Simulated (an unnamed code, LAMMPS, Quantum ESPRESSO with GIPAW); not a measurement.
# P8Ca2O22: from melt to NMR spectrum

Which local units give which NMR lines? A small periodic model is made and every site computed. The system is a phosphate glass of 32 atoms, P8Ca2O22. Measured values for like units in real glasses exist for 31P in Q2; they stand at the end.

## 1. Making the glass

A glass has no crystal structure to start from, so one is made by melting and cooling.

4 P2O5 and 2 CaO are placed at random in a cube, melted at 2600 K and cooled at 20 K/ps under a pair potential with partial charges, then annealed from 600 K and put through a short minimisation. The parameters are a working set for making starting structures, not a validated force field for this composition.

glass.data

```
glass

32 atoms
3 atom types

0 7.6289 xlo xhi
0 7.6289 ylo yhi
0 7.6289 zlo zhi

Masses

1 30.974 # P
2 40.078 # Ca
3 15.999 # O

Atoms # charge

1 1 3.0000 4.7496 5.0053 6.4675
2 1 3.0000 2.0179 1.3083 4.9364
3 1 3.0000 3.5304 2.9770 1.2037
4 1 3.0000 7.4255 2.5973 6.3553
5 1 3.0000 6.4940 2.2199 4.4429
6 1 3.0000 4.6625 4.5456 1.3140
7 1 3.0000 3.0776 3.3845 6.8066
8 1 3.0000 2.5270 2.1569 2.5709
9 2 1.2000 1.7550 4.8382 5.6011
10 2 1.2000 7.2353 7.0764 0.6213
11 3 -1.2000 1.6325 0.5673 2.1577
12 3 -1.2000 6.7333 5.2625 6.7855
13 3 -1.2000 3.4868 6.5697 7.2666
14 3 -1.2000 6.6399 4.0292 2.8626
15 3 -1.2000 0.8425 5.0761 2.0560
16 3 -1.2000 5.0541 4.7171 3.3774
17 3 -1.2000 5.1238 0.3653 6.6179
18 3 -1.2000 6.1074 6.6244 4.9626
19 3 -1.2000 2.9610 3.8333 4.7323
20 3 -1.2000 0.2132 2.7664 3.3795
21 3 -1.2000 0.1252 2.1313 1.1651
22 3 -1.2000 1.4642 6.1457 7.0009
23 3 -1.2000 4.9393 0.4925 2.6344
24 3 -1.2000 6.4948 5.8613 1.8779
[... 5 lines left out ...]
30 3 -1.2000 3.6872 5.6625 2.6529
31 3 -1.2000 4.4107 1.8707 0.0549
32 3 -1.2000 3.0817 6.0488 5.4874
```

in.glass

```
units metal
atom_style charge
boundary p p p
read_data glass.data
pair_style hybrid/overlay coul/dsf 0.25 8.0 pedone 5.5
pair_coeff * * coul/dsf
pair_coeff 1 1 pedone 0 1 1 20 # P-P
pair_coeff 1 2 pedone 0 1 1 20 # P-Ca
pair_coeff 1 3 pedone 0.831326 2.585833 1.80079 1 # P-O
pair_coeff 2 2 pedone 0 1 1 20 # Ca-Ca
pair_coeff 2 3 pedone 0.030211 2.241334 2.923245 5 # Ca-O
pair_coeff 3 3 pedone 0.042395 1.379316 3.618701 22 # O-O
neigh_modify every 1 delay 0 check yes one 4000
minimize 1e-6 1e-6 300 3000
reset_timestep 0
timestep 0.001
velocity all create 2600 6498 mom yes rot yes
thermo_style custom step temp pe press vol density
thermo 5000
fix 1 all nvt temp 2600 2600 0.1
run 20000
unfix 1
timestep 0.002
thermo 4791
dump 1 all custom 11500 quench.dump id type xs ys zs
dump_modify 1 sort id
fix 2 all nvt temp 2600 300 0.1
run 57500
unfix 2
undump 1
thermo 2500
fix 3 all npt temp 600 300 0.1 iso 1.0 1.0 1.0
run 15000
unfix 3
fix 4 all box/relax iso 0.0
minimize 1e-10 1e-8 2000 20000
write_dump all custom final.dump id type xs ys zs modify sort id
```

The run is started by

```sh
$ lmp -in in.glass -log none -nocite
```

Numbers of over 12 decimals in the logs are rounded to 6 here.

The log of the run:

```text
LAMMPS
  orthogonal box = (0 0 0) to (7.6289 7.6289 7.6289)
  32 atoms
   Step          Temp          E_pair         E_mol          TotEng         Press
         0   0             -173.45653      0             -173.45653      520419.07
       144   0             -667.58023      0             -667.58023      19020.74
Minimization stats:
  Stopping criterion = linesearch alpha is zero
  Energy initial, next-to-last, final =
     -173.456533805392  -667.580226507039  -667.580226507039
   Step          Temp          PotEng         Press          Volume        Density
         0   2600          -667.58023      44083.737      444.00286      2.5428746
      5000   2164.0523     -658.85052      32918.757      444.00286      2.5428746
     10000   3023.5054     -661.72305     -43605.085      444.00286      2.5428746
     15000   2501.0064     -657.14875      29426.992      444.00286      2.5428746
     20000   3399.4793     -657.59085      79768.337      444.00286      2.5428746
   Step          Temp          PotEng         Press          Volume        Density
     20000   3399.4793     -657.59085      79768.337      444.00286      2.5428746
     23955   2168.8772     -661.35103      21284.276      444.00286      2.5428746
     28746   2071.4368     -659.66236      57174.47       444.00286      2.5428746
     33537   1487.4075     -660.85353      2331.1268      444.00286      2.5428746
     38328   1899.023      -661.64075     -16065.858      444.00286      2.5428746
     43119   1388.1399     -662.04377     -20550.061      444.00286      2.5428746
     47910   1372.7253     -664.90819      91.110814      444.00286      2.5428746
     52701   1241.888      -665.18708      30829.484      444.00286      2.5428746
     57492   1011.6226     -665.55165     -38293.411      444.00286      2.5428746
     62283   1039.5329     -665.87984     -4999.3291      444.00286      2.5428746
     67074   726.09945     -666.71867     -35733.987      444.00286      2.5428746
     71865   571.4096      -668.2236       6516.0011      444.00286      2.5428746
     76656   367.99927     -668.82544     -17256.831      444.00286      2.5428746
     77500   352.69489     -668.89406     -27432.311      444.00286      2.5428746
   Step          Temp          PotEng         Press          Volume        Density
     77500   352.69489     -668.89406     -27432.311      444.00286      2.5428746
     80000   573.73015     -668.52549     -24708.788      437.63186      2.5798935
     82500   484.818       -668.26676     -6634.043       428.65009      2.6339516
     85000   434.53546     -668.61108      11298.207      425.36711      2.6542804
     87500   551.87378     -668.71852      8915.1824      424.15008      2.6618965
     90000   320.16608     -669.34884     -2511.0869      418.02842      2.7008776
     92500   263.70372     -669.33472      32414.488      423.052        2.6688057
WARNING: Energy due to 1 extra global DOFs will be included in minimizer energies
   Step          Temp          PotEng         Press          Volume        Density
     92500   263.70372     -669.33472      32414.488      423.052        2.6688057
     92523   263.70372     -669.37263      19595.897      425.04838      2.6562708
Minimization stats:
  Stopping criterion = energy tolerance
  Energy initial, next-to-last, final =
     -669.334717586997  -669.372632880214  -669.372632896288
```

## 2. DFT relaxation

Shieldings move by ppm for hundredths of an ångström, so the atoms must first be relaxed by DFT. Cell and atoms are free.

This step: DFT, PBE, plane waves, PAW, scalar-relativistic, relaxation; PAW set soft_1 (unnamed code).

input.yaml

```yaml
crystal:
  lattice:
    - [7.5187582437, 0.0, 0.0]
    - [0.0, 7.5187582437, 0.0]
    - [0.0, 0.0, 7.5187582437]
  atoms:
    - { symbol: P, position: [0.676469, 0.870459, 0.687415] }
    - { symbol: P, position: [0.370113, 0.104085, 0.777097] }
    - { symbol: P, position: [0.34399, 0.331644, 0.43651] }
    - { symbol: P, position: [0.851891, 0.382651, 0.945291] }
    - { symbol: P, position: [0.780833, 0.392403, 0.545251] }
    - { symbol: P, position: [0.527414, 0.846535, 0.297697] }
    - { symbol: P, position: [0.452339, 0.416894, 0.042501] }
    - { symbol: P, position: [0.980925, 0.167625, 0.267614] }
    - { symbol: Ca, position: [0.094884, 0.767, 0.521909] }
    - { symbol: Ca, position: [0.124412, 0.77752, 0.065594] }
    - { symbol: O, position: [0.934987, 0.252493, 0.084304] }
    - { symbol: O, position: [0.840637, 0.346345, 0.738809] }
    - { symbol: O, position: [0.641742, 0.688682, 0.757476] }
    - { symbol: O, position: [0.988314, 0.974365, 0.261765] }
    - { symbol: O, position: [0.254272, 0.490917, 0.510404] }
    - { symbol: O, position: [0.581425, 0.369978, 0.515582] }
    - { symbol: O, position: [0.86092, 0.932532, 0.691015] }
    - { symbol: O, position: [0.595585, 0.869107, 0.49413] }
    - { symbol: O, position: [0.345184, 0.572028, 0.997123] }
    - { symbol: O, position: [0.85971, 0.253299, 0.413752] }
    - { symbol: O, position: [0.16158, 0.239052, 0.339689] }
    - { symbol: O, position: [0.231338, 0.975148, 0.832949] }
    - { symbol: O, position: [0.574023, 0.025464, 0.214041] }
    - { symbol: O, position: [0.622373, 0.690044, 0.213123] }
    - { symbol: O, position: [0.346922, 0.18206, 0.585834] }
    - { symbol: O, position: [0.419115, 0.36532, 0.245926] }
    - { symbol: O, position: [0.38151, 0.260172, 0.914183] }
    - { symbol: O, position: [0.871808, 0.556179, 0.491683] }
    - { symbol: O, position: [0.958783, 0.545959, 0.961604] }
    - { symbol: O, position: [0.325629, 0.816007, 0.318064] }
    - { symbol: O, position: [0.653653, 0.398555, 0.002068] }
    - { symbol: O, position: [0.549671, 0.013567, 0.769731] }
  symmetry: { detect: false }
kpoints:
  mp_grid: { grid: [2, 2, 2] }
scf:
  occupations: { method: fermi_dirac, width: 0.05 }
hamiltonian:
  xc: pbe
  pseudopotentials: { kind: paw, paw: { folder: soft_1 } }
output:
  forces: true
  stress: true
relax:
  f_tol: 0.04
  max_steps: 100
  escape_saddle: false
  cell: { stress_tol: 0.4, fix: [] }
```

The run is started by

```sh
$ dft run input.yaml --threads 4 --pin off --max-ram 14336MiB --backend cpu --events-out ev --progress --plain --runs-dir out
```

The log of the run:

```text
Engine: dft, aarch64-unknown-linux-gnu
Pseudopotentials: kind: paw
Pseudopotential: P, paw, valence charge 5, recommended cutoff 420 eV (normal), soft_1/P.paw
Pseudopotential: Ca, paw, valence charge 10, recommended cutoff 420 eV (normal), soft_1/Ca.paw
Pseudopotential: O, paw, valence charge 6, recommended cutoff 420 eV (normal), soft_1/O.paw
Functional definition: PBE
  parameter kappa = 0.804
  parameter beta = 0.066725
  exchange = pbe_x(kappa = kappa, mu = beta*pi^2/3)
  correlation = pbe_c(beta = beta)
Crystal: 32 atoms, lattice volume = 425.048 Å³
Basis set: ecut = 420 eV, 8289 PW (Γ), exchange–correlation on 108×108×108 points (8 copies of the dense FFT grid, shifted against one another)
Bands: 128, of which v1, the nominal top of the filled ones, is band 96 counted from 1 (95 counted from 0)
Symmetry: 1 space group operations
k-points: 8
Non-local potential: P, projectors of the file, l = 0: 2, l = 1: 2, l = 2: 1
Non-local potential: Ca, projectors of the file, l = 0: 3, l = 1: 2, l = 2: 2
Non-local potential: O, projectors of the file, l = 0: 2, l = 1: 2, l = 2: 1
PAW form: soft (Blöchl's): semilocal exchange-correlation on the pseudo side does not see the compensation charge
PAW one-centre angular grid: P, 110 points (default); XC on 64 Gauss nodes
PAW one-centre angular grid: Ca, 110 points (default); XC on 64 Gauss nodes
PAW one-centre angular grid: O, 110 points (default); XC on 64 Gauss nodes
Initial density: superposition of atomic densities (chi_scale 0.1, normalization cell, long waves kept (reshape's long-wave potential 0.62 eV rms))
Initial wavefunctions: pseudopotential atomic-orbital guess
Functional: x = pbe(κ = 0.804, μ = 0.219515), c = pbe(β = 0.066725)
SCF iter   1: F=—  HF=-22197.854630 eV  |F-HF|=—  |Δ(HF+E_count)|=         —  Δρ=1.18e-1  dr2=8.03e1  ethr=3.10e-3  ⟨swp⟩=10.9  Hψ=6682  notcnv=0  defer=124
preconditioner: auto → LDOS  [insulator: Δε(μ)=0.146 eV  Ē_g=14.436 eV  σ=0.050 eV  W_gap=0.62  n_scr=92 (ndim 8)  ℏωp=23.9 eV  f_vac=0.049  D(μ)=6.23/eV (n_scr^D=26)  ε∞_Penn≈3.7  β→1.0]
SCF iter   2: F=—  HF=-22210.557588 eV  |F-HF|=—  |Δ(HF+E_count)|=    1.27e1  Δρ=2.04e-1  dr2=1.89e2  ethr=3.10e-3  ⟨swp⟩=8.4  Hψ=3847  notcnv=0  defer=145  recentre
SCF iter   3: F=—  HF=-22176.408389 eV  |F-HF|=—  |Δ(HF+E_count)|=    3.41e1  Δρ=4.82e-2  dr2=1.48e1  ethr=3.10e-3  ⟨swp⟩=6.6  Hψ=2837  notcnv=0  defer=180
SCF iter   4: F=—  HF=-22172.476049 eV  |F-HF|=—  |Δ(HF+E_count)|=    3.93e0  Δρ=2.17e-2  dr2=1.82e0  ethr=3.10e-3  ⟨swp⟩=5.2  Hψ=1960  notcnv=0  defer=222
SCF iter   5: F=—  HF=-22172.028264 eV  |F-HF|=—  |Δ(HF+E_count)|=   4.48e-1  Δρ=9.70e-3  dr2=3.87e-1  ethr=9.50e-4  ⟨swp⟩=4.5  Hψ=1879  notcnv=0  defer=210
SCF iter   6: F=—  HF=-22171.955268 eV  |F-HF|=—  |Δ(HF+E_count)|=   7.30e-2  Δρ=3.93e-3  dr2=5.53e-2  ethr=2.01e-4  ⟨swp⟩=6.2  Hψ=1973  notcnv=0  defer=196
SCF iter   7: F=—  HF=-22171.946396 eV  |F-HF|=—  |Δ(HF+E_count)|=   8.87e-3  Δρ=1.58e-3  dr2=9.10e-3  ethr=2.88e-5  ⟨swp⟩=3.0  Hψ=1636  notcnv=0  defer=196
SCF iter   8: F=—  HF=-22171.944779 eV  |F-HF|=—  |Δ(HF+E_count)|=   1.62e-3  Δρ=5.02e-4  dr2=6.03e-4  ethr=4.74e-6  ⟨swp⟩=2.2  Hψ=1374  notcnv=0  defer=196
SCF iter   9: F=—  HF=-22171.944794 eV  |F-HF|=—  |Δ(HF+E_count)|=   1.48e-5  Δρ=1.87e-4  dr2=8.66e-5  ethr=3.14e-7  ⟨swp⟩=3.0  Hψ=1693  notcnv=0  defer=196
SCF iter  10: F=—  HF=-22171.945668 eV  |F-HF|=—  |Δ(HF+E_count)|=   8.74e-4  Δρ=6.04e-5  dr2=9.88e-6  ethr=4.51e-8  ⟨swp⟩=2.6  Hψ=1703  notcnv=0  defer=196
SCF iter  11: F=—  HF=-22171.945669 eV  |F-HF|=—  |Δ(HF+E_count)|=   1.27e-6  Δρ=2.45e-5  dr2=1.50e-6  ethr=5.15e-9  ⟨swp⟩=3.0  Hψ=1639  notcnv=0  defer=196
SCF iter  12: F=—  HF=-22171.945669 eV  |F-HF|=—  |Δ(HF+E_count)|=   2.22e-7  Δρ=8.73e-6  dr2=1.53e-7  ethr=7.81e-10  ⟨swp⟩=2.2  Hψ=1451  notcnv=0  defer=196
[...]
SCF converged after 6 iterations
Free energy (F): -22178.820432 eV
Harris-Foulkes:  -22178.820432 eV  (|F-HF|=5.53e-10)
Internal energy: -22178.820432 eV  (E = F + TS)
E sigma→0 (E₀):  -22178.820432 eV
Fermi energy:    4.711854 eV
--- Per-component energies (eV) ---
  E_band       = -1304.576062
  E_kinetic    = 4869.191487
  E_local      = -14426.031553  (includes V_loc(G=0)·N_el)
  E_nonlocal   = 1565.593220
  E_hartree    = 5346.380700
  E_xc         = -2431.534394
  E_vxc        = -2837.720469  (∫ρ·V_xc dr)
  E_paw        = -9781.230971  (= ΣΔE_a)
  E_vpaw       = -1168.388215  (= ΣTr[D̂ρ^β])
  E_aug_tail   = 0.017124  (compensation charges beyond the density's cutoff)
  E_ewald      = -7321.206045
  E_smearing   = -0.000000  (= −TS)
  E_closure    = -0.000000  (closes the sum)
  Σ components = -22178.820432   (vs F -22178.820432, Δ=0.00e0)
--- Forces (eV/Å), atoms counted from 1 ---
  atom   1  P     -0.00437780    -0.00055297     0.01719299
  atom   2  P     -0.01298912    -0.01006372     0.02115412
  atom   3  P     -0.00217282     0.00365889     0.00848327
  atom   4  P      0.01017442    -0.00574505     0.01145108
  atom   5  P     -0.01595859    -0.00836365     0.00519070
  atom   6  P     -0.02332104     0.01071059     0.03098976
  atom   7  P      0.00697181     0.02214860     0.00621275
  atom   8  P      0.00872228     0.01086235     0.00045441
  atom   9  Ca     0.00681357     0.00587273    -0.00391796
  atom  10  Ca    -0.00363817    -0.00396238     0.00086479
  atom  11  O     -0.02503819    -0.00450682     0.00494128
  atom  12  O      0.00373370     0.00408451    -0.00453465
  atom  13  O      0.01331228     0.01075886    -0.00480511
  atom  14  O      0.00308444    -0.00005706    -0.00180403
[...]
atom  28  O      0.00771121     0.00715151     0.00122451
  atom  29  O      0.00302037     0.00248713    -0.00840241
  atom  30  O      0.01100530    -0.00076157    -0.01663621
  atom  31  O     -0.00191035    -0.00556678    -0.01361827
  atom  32  O      0.00427618    -0.00841357    -0.00909217
  max |Σ_I F_I| component: 8.54e-6 eV/Å
--- Stress (GPa, compression-positive) ---
       -0.038231       0.035669       0.107169
        0.035668       0.269280       0.112572
        0.107170       0.112573       0.026703
  P = ⅓ Tr σ = 0.0859 GPa (0.859 kbar)
--- Relaxed structure (53 steps of the walk, 45 accepted, 2 SCFs on fresh bases) ---
  F+E_penalty+E_count = -22178.82043222 eV   max|allowed force component| = 3.099e-2 eV/Å   (the final SCF, on the basis selected at the relaxed cell)
  cell:  # Å, volume = 465.9750 Å³
    - [7.551389, -0.00923385, 0.605578]
    - [-0.00923385, 8.354702, 0.346603]
    - [0.605578, 0.346603, 7.448938]
  atoms:
    - { symbol: P, position: [0.669098, 0.844017, 0.631735] }
    - { symbol: P, position: [0.368840, 0.059091, 0.738757] }
    - { symbol: P, position: [0.401472, 0.356633, 0.507745] }
    - { symbol: P, position: [0.826876, 0.405530, 0.941173] }
    - { symbol: P, position: [0.792285, 0.376730, 0.564811] }
    - { symbol: P, position: [0.525496, 0.827110, 0.290893] }
    - { symbol: P, position: [0.489776, 0.530952, 0.148273] }
    - { symbol: P, position: [0.982934, 0.222536, 0.247478] }
    - { symbol: Ca, position: [0.109677, 0.703368, 0.635485] }
    - { symbol: Ca, position: [0.237338, 0.904854, 0.092761] }
    - { symbol: O, position: [0.844642, 0.271470, 0.095893] }
    - { symbol: O, position: [0.817497, 0.304353, 0.767835] }
    - { symbol: O, position: [0.553865, 0.704091, 0.708243] }
    - { symbol: O, position: [1.012195, 1.046887, 0.234644] }
    - { symbol: O, position: [0.261672, 0.466790, 0.577763] }
    - { symbol: O, position: [0.578768, 0.382909, 0.591651] }
    - { symbol: O, position: [0.862032, 0.860609, 0.649799] }
    - { symbol: O, position: [0.664883, 0.879516, 0.409337] }
    - { symbol: O, position: [0.332847, 0.608271, 1.087385] }
    - { symbol: O, position: [0.834921, 0.234304, 0.440657] }
    - { symbol: O, position: [0.122755, 0.345111, 0.236949] }
    - { symbol: O, position: [0.243198, 0.915344, 0.757652] }
    - { symbol: O, position: [0.540626, -0.071902, 0.114000] }
    - { symbol: O, position: [0.604291, 0.643847, 0.247419] }
[...]
- { symbol: O, position: [0.885510, 0.531477, 0.508669] }
    - { symbol: O, position: [0.955974, 0.540802, 0.903650] }
    - { symbol: O, position: [0.332838, 0.807281, 0.387253] }
    - { symbol: O, position: [0.622281, 0.459727, -0.011086] }
    - { symbol: O, position: [0.574511, 0.012363, 0.695776] }
```

It took 6 min on 4 threads of Arm Neoverse V2, shared host; peak memory 1.5 GiB.

The steps of the relaxation (22 of 55):

```csv
step,energy less that of the first step (eV),largest force component (eV/Å),pressure (GPa),volume (Å³)
1,0.0000,5.1965,3.30,425.05
4,-3.2177,0.8374,-0.91,416.79
6,-3.8899,0.4251,0.25,406.65
9,-4.2096,0.6951,-0.28,409.02
11,-4.4323,0.7931,-0.74,414.40
14,-5.0042,1.1544,0.31,412.49
16,-5.3750,0.8789,-0.39,418.47
19,-5.8621,0.7850,0.08,427.21
22,-6.2324,1.0300,-0.12,435.17
24,-6.3716,0.9572,-0.10,441.49
27,-6.4821,0.2375,0.05,441.92
29,-6.5010,0.0835,0.01,444.09
32,-6.5044,0.1053,0.05,446.18
34,-6.5059,0.0880,0.01,447.09
37,-6.5069,0.0950,-0.11,449.79
40,-6.4866,0.3094,-0.10,451.92
42,-6.5089,0.0782,-0.09,451.56
45,-6.5130,0.0165,-0.01,451.01
47,-6.7709,0.0601,0.24,454.60
50,-6.8097,0.0864,-0.05,466.28
52,-6.8162,0.0945,0.05,465.78
55*,-6.8748,0.0310,0.09,465.97
```

Relaxation steps marked * repeat the geometry before them on a plane-wave basis chosen anew for their cell, so energy and pressure can jump there. Other such steps can lie between the rows shown. Relaxation steps 18, 26, 34, 40, 42, 44, 51, 53 were tried and not accepted.

```csv
cell as run,before,after,change
a (Å),7.519,7.576,+0.8 %
b (Å),7.519,8.362,+11.2 %
c (Å),7.519,7.482,-0.5 %
α (°),90.00,84.98,-5.6 %
β (°),90.00,80.78,-10.2 %
γ (°),90.00,89.94,-0.1 %
volume (Å³/atom),13.28,14.56,+9.6 %
```

The atoms that moved most (Å, as changes of fractional coordinates times the final cell):

```csv
atom,dx,dy,dz,length
Ca10,0.868,1.072,0.315,1.415
P7,0.346,0.989,0.850,1.349
O23,-0.312,-0.848,-0.799,1.206
O21,-0.356,0.851,-0.752,1.190
Ca9,0.181,-0.492,0.833,0.984
O27,-0.350,-0.878,-0.177,0.962
O13,-0.694,0.112,-0.415,0.816
P3,0.477,0.233,0.574,0.782
```

The relaxed structure:

```xyz
32
Lattice="7.5514 -0.0092 0.6056 -0.0092 8.3547 0.3466 0.6056 0.3466 7.4489" Properties=species:S:1:pos:R:3 pbc="T T T"
P     5.4274    7.2643    5.4035
P     3.2321    0.7463    5.7468
P     3.3359    3.1518    4.1489
P     6.8103    3.7067    7.6520
P     6.3214    3.3359    4.8176
P     4.1367    7.0062    2.7717
P     3.7834    4.4828    1.5851
P     7.5703    1.9359    2.5158
Ca    1.2066    6.0957    5.0439
Ca    1.8400    7.5897    1.1483
O     6.4338    2.2935    1.3199
O     6.6354    2.8014    6.3201
O     4.6048    6.1228    5.8551
O     7.7759    8.8184    2.7237
O     2.3216    4.0977    4.6240
O     4.7253    3.3988    4.8904
O     6.8951    7.4074    5.6606
O     5.2606    7.4838    3.7566
O     3.1663    5.4557    8.5123
O     6.5695    2.1026    3.8692
O     1.0673    2.9643    1.9590
O     2.2868    7.9078    6.1082
O     4.1522   -0.5662    1.1516
O     4.7071    5.4593    2.4321
O     2.9878    1.6228    4.3434
O     3.6852    3.2086    2.5865
O     3.0822    1.6085    6.9539
O     6.9900    4.6085    4.5095
O     7.7612    4.8226    7.4976
O     2.7404    6.8757    3.3660
O     4.6881    3.8313    0.4536
O     4.7596    0.3391    5.5350
```

[end of part 1 of 3]

[Banner, clock, file and message-heading lines were taken out of the pw.x and gipaw.x logs.]

[Logs are printed without paths, hosts, clocks, repeated set-up lines and the standing remarks that a program may print on its own settings, such as how far it seeks lower states.]

[Hosts, paths, dates, database ids (printed as entryN), source tags and the programs' standing remarks are cut or masked in the printed files.]

[Where a shifted k mesh is named, it is that of the shielding runs; field gradients and relaxations by the unnamed code can have run on the unshifted mesh.]

[This study's Quantum ESPRESSO runs used a patched development version (8.0dev).]
